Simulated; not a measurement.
# Al(111) / 1 layer Cd(0001) / Al(111): resistance against film thickness, part 2 of 2

How does the resistance across the layers grow with the film in Al(111) / 1 layer Cd(0001) / Al(111)?

unnamed code; plane-wave DFT, PBE, PAW files; ballistic transport by layer matching (Landauer), zero bias; PAW set soft_1.

So far. Step 4 (With 5 layers, k-mesh 15×15×1, film layers 5): The conductance of the junction is 4.9e14 S/m², 18 % under the 6.0e14 S/m² of the last finished run.

## (5) With 7 layers, k-mesh 15×15×1, film layers 7

The stack now holds 7 film layers; the k-mesh follows the cell, and the energies span -0.27 to 0.27 eV.

System of this step: Al(111) / 7 layers Cd(0001) / Al(111). The cell holds 15 atoms: 8 Al and 7 Cd. Its edges and angles: a = 2.862 Å, b = 2.862 Å, c = 39.992 Å, α = 90.0°, β = 90.0°, γ = 120.0°. It derives from Al and Cd. Regions: lead, 8 atoms (8 Al); films, 7 atoms (7 Cd). The structure is stacked along c, and the current runs across the ab planes.

File input.yaml:

```yaml
crystal:
  lattice:
    - [2.862347037, 0.0, 0.0]
    - [-1.4311735185, 2.4788652485, 0.0]
    - [0.0, 0.0, 39.9919492779]
  atoms:
    - { symbol: Al, position: [0.0, 0.0, 0.0292195881] }
    - { symbol: Al, position: [0.3333333333, 0.6666666667, 0.0876587643] }
    - { symbol: Al, position: [0.6666666667, 0.3333333333, 0.1460979404] }
    - { symbol: Al, position: [0.0, 0.0, 0.2045371166] }
    - { symbol: Cd, position: [0.3333333333, 0.6666666667, 0.2717914611] }
    - { symbol: Cd, position: [0.6666666667, 0.3333333333, 0.3478609741] }
    - { symbol: Cd, position: [0.3333333333, 0.6666666667, 0.423930487] }
    - { symbol: Cd, position: [0.6666666667, 0.3333333333, 0.5] }
    - { symbol: Cd, position: [0.3333333333, 0.6666666667, 0.576069513] }
    - { symbol: Cd, position: [0.6666666667, 0.3333333333, 0.6521390259] }
    - { symbol: Cd, position: [0.3333333333, 0.6666666667, 0.7282085389] }
    - { symbol: Al, position: [0.6666666667, 0.3333333333, 0.7954628834] }
    - { symbol: Al, position: [0.0, 0.0, 0.8539020596] }
    - { symbol: Al, position: [0.3333333333, 0.6666666667, 0.9123412357] }
    - { symbol: Al, position: [0.6666666667, 0.3333333333, 0.9707804119] }
kpoints:
  mp_grid: { grid: [15, 15, 1] }
hamiltonian:
  xc: pbe
  pseudopotentials: { kind: paw, paw: { folder: soft_1 } }
scf:
  occupations: { method: fermi_dirac, width: 0.1 }
output:
  transmission:
    leads: [[0, 1]]
    kmesh: [30, 30]
    e_range: [-0.27, 0.27]
    de: 0.036
  write_potential: true
  write_density: true
  volumetric_format: npy
```

Started as:

```bash
> dft run input.yaml --threads 4 --pin off --max-ram 8192MiB --backend cpu --events-out ev --progress --plain --runs-dir out
```

The job ended after 49 s (4 threads of Intel Xeon Platinum 8375C at 2.90GHz (Ice Lake), shared host; peak memory 1.2 GiB).

This step gave:

```
free energy                                                                : -62081.1307 eV
energy at zero smearing                                                    : -62081.0497 eV
Fermi energy                                                               : 11.50 eV
step of the lead's potential                                               : 8 meV
estimated errors of the lead's conductance                                 : 0, 3.7, 0.1 % (band edges, k-mesh, distance from neutral)
lead conductance per cell                                                  : 1.348 G₀
conductance of the junction                                                : 4.58e14 S/m²
junction conductance per cell                                              : 0.4198 G₀
estimated errors of the junction's conductance                             : 0.1, 0, 5.9, 3.5, 0.1 % (energy step, band edges, k-mesh, leads' steps, distance from neutral)
area resistance that the stack adds (contact term taken off, spin by spin) : 1.502 fΩ m²
```

Per spin. Table of transmission, zone mean by energy, zero at the Fermi level:

```csv
energy (eV),"transmission, zone mean"
-0.270,0.445
-0.234,0.455
-0.198,0.468
-0.162,0.443
-0.126,0.430
-0.090,0.425
-0.054,0.433
-0.018,0.422
0.018,0.417
0.054,0.405
0.090,0.403
0.126,0.426
0.162,0.400
0.198,0.394
0.234,0.413
0.270,0.419
```

The conductance of the junction is 4.6e14 S/m², 6.8 % under the 4.9e14 S/m² of the last finished run, no more than the error estimates, leads' steps apart, of 5.3 and 5.9 % together.

## (6) With 9 layers, k-mesh 15×15×1, film layers 9

The stack now holds 9 film layers; the k-mesh follows the cell, and the energies span -0.27 to 0.27 eV.

System of this step: Al(111) / 9 layers Cd(0001) / Al(111). The cell holds 17 atoms: 8 Al and 9 Cd. Its edges and angles: a = 2.862 Å, b = 2.862 Å, c = 46.076 Å, α = 90.0°, β = 90.0°, γ = 120.0°. It derives from Al and Cd. Regions: lead, 8 atoms (8 Al); films, 9 atoms (9 Cd). The structure is stacked along c, and the current runs across the ab planes.

input.yaml, the sections that differ from step 5:

```yaml
crystal:
  lattice:
    - [2.862347037, 0.0, 0.0]
    - [-1.4311735185, 2.4788652485, 0.0]
    - [0.0, 0.0, 46.0762854848]
  atoms:
    - { symbol: Al, position: [0.0, 0.0, 0.0253611651] }
    - { symbol: Al, position: [0.3333333333, 0.6666666667, 0.0760834954] }
    - { symbol: Al, position: [0.6666666667, 0.3333333333, 0.1268058256] }
    - { symbol: Al, position: [0.0, 0.0, 0.1775281559] }
    - { symbol: Cd, position: [0.3333333333, 0.6666666667, 0.2359016187] }
    - { symbol: Cd, position: [0.6666666667, 0.3333333333, 0.301926214] }
    - { symbol: Cd, position: [0.3333333333, 0.6666666667, 0.3679508093] }
    - { symbol: Cd, position: [0.6666666667, 0.3333333333, 0.4339754047] }
    - { symbol: Cd, position: [0.3333333333, 0.6666666667, 0.5] }
    - { symbol: Cd, position: [0.6666666667, 0.3333333333, 0.5660245953] }
    - { symbol: Cd, position: [0.3333333333, 0.6666666667, 0.6320491907] }
    - { symbol: Cd, position: [0.6666666667, 0.3333333333, 0.698073786] }
    - { symbol: Cd, position: [0.3333333333, 0.6666666667, 0.7640983813] }
    - { symbol: Al, position: [0.6666666667, 0.3333333333, 0.8224718441] }
    - { symbol: Al, position: [0.0, 0.0, 0.8731941744] }
    - { symbol: Al, position: [0.3333333333, 0.6666666667, 0.9239165046] }
    - { symbol: Al, position: [0.6666666667, 0.3333333333, 0.9746388349] }
# kpoints, hamiltonian, scf, output: as in step 5
```

The job ended after 61 s (4 threads; peak memory 1.6 GiB).

This step gave:

```yaml
free_energy: -78590.0671 eV
energy_at_zero_smearing: -78589.9742 eV
fermi_energy: 11.89 eV
step_of_the_lead_s_potential: 8.4 meV
lead_conductance_per_cell: 1.346 G₀
conductance_of_the_junction: 4.61e14 S/m²
junction_conductance_per_cell: 0.4222 G₀
estimated_errors_of_the_junction_s_conductance: 0.1, 0, 6.3, 3.9, 0 % (energy step, band edges, k-mesh, leads' steps, distance from neutral)
area_resistance_that_the_stack_adds_contact_term_taken_off_spin_by_spin: 1.489 fΩ m²
```

Per spin. Transmission, zone mean against energy, zero at the Fermi level:

```csv
energy (eV),"transmission, zone mean"
-0.270,0.401
-0.234,0.412
-0.198,0.411
-0.162,0.429
-0.126,0.403
-0.090,0.390
-0.054,0.431
-0.018,0.422
0.018,0.423
0.054,0.420
0.090,0.412
0.126,0.414
0.162,0.414
0.198,0.415
0.234,0.406
0.270,0.412
```

The conductance of the junction is 4.6e14 S/m², 0.56 % over the 4.6e14 S/m² of the last finished run, within the error estimates, leads' steps apart, of 5.9 and 6.3 %.

## (7) All levels side by side

Times are for 4 threads of Intel Xeon Platinum 8375C at 2.90GHz (Ice Lake), shared host. Results by setting:

```csv
no.,film layers,"area resistance that the stack adds (contact term taken off, spin by spin) (fΩ m²)",conductance of the junction (S/m²),time,memory (GiB)
1,1,0.3444,9.77e14,57 s,0.69
2,3,0.9894,5.99e14,31 s,0.72
3,5,1.353,4.92e14,43 s,0.96
4,7,1.502,4.58e14,49 s,1.2
5,9,1.489,4.61e14,61 s,1.6
```

## (8) Results

```json
{"area resistance, 1 layer": "0.344 fΩ m²", "area resistance, 3 layers": "0.989 fΩ m²", "area resistance, 5 layers": "1.35 fΩ m²", "area resistance, 7 layers": "1.50 fΩ m²", "area resistance, 9 layers": "1.49 fΩ m²"}
```

In words: The stack adds 0.34 fΩ m² with 1 layer and 1.5 fΩ m² with 9. From 3 to 9 layers it grows by 50 %; nothing scatters inside a perfect film, so this is no ohmic growth, and the error estimates, with the leads' steps, cover part of it. Atoms sit on ideal sites and aren't relaxed. Cd(0001) is compressed by 3.9 % in plane to fit Al(111). 1 further run is left out: refused by the program, or repeats without effect or without named leads.

[Logs are printed without paths, hosts, clocks, repeated set-up lines and the standing remarks that a program may print on its own settings, such as how far it seeks lower states.]

[Hosts, paths, dates, database ids (printed as entryN), source tags and the programs' standing remarks are cut or masked in the printed files.]
